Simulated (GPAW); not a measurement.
Computed results, one entry a study.

## Cl/Rh(111): work function by functional and basis

The cell holds 5 atoms: 4 Rh and 1 Cl. Its edges and angles: a = 2.687 Å, b = 2.687 Å, c = 22.559 Å, α = 90.0°, β = 90.0°, γ = 60.0°. Vacuum lies along c.

```xyz
5
Lattice="2.6870 0.0000 0.0000 1.3435 2.3270 0.0000 0.0000 0.0000 22.5590" Properties=species:S:1:pos:R:3
Rh    0.0000    0.0000    7.0000
Rh    1.3435    0.7757    9.1939
Rh    2.6870    1.5513   11.4130
Rh    0.0000    0.0000   13.6125
Cl    1.3435    0.7757   15.7635
```

```
method                              : GPAW, PAW setups; slab in vacuum (and 2 further levels or steps)
program                             : GPAW 26.7.0
settings of one run                 : mode pw, cutoff 400 eV, PBE, k mesh (13, 13), fermi-dirac smearing, smearing width 0.1 eV, nbands 160, dipole on, probe 4.8 Å
cost                                : 10 runs, 59 min in all on 1 thread of Arm Neoverse V2, shared host (the runs of this entry)
notes                               : This run has no spin polarisation, although Rh can carry a moment. The in-plane lattice was kept as typed, which isn’t the functional’s own and leaves some strain; spin-orbit coupling and temperature are left out.
work function, upper and lower face : 5.179 and 5.131 eV
dipole along the normal             : -0.00165 e Å
```

With plane waves and PBE the work function is 5.18 eV on the upper face and 5.13 eV on the lower. Over the sound runs of the table the upper face's work function spans 5.077 (revPBE) to 5.656 eV (vdW-DF2).

[Logs are printed without paths, hosts, clocks, repeated set-up lines and the standing remarks that a program may print on its own settings, such as how far it seeks lower states.]

[Hosts, paths, dates, database ids (printed as entryN), source tags and the programs' standing remarks are cut or masked in the printed files.]
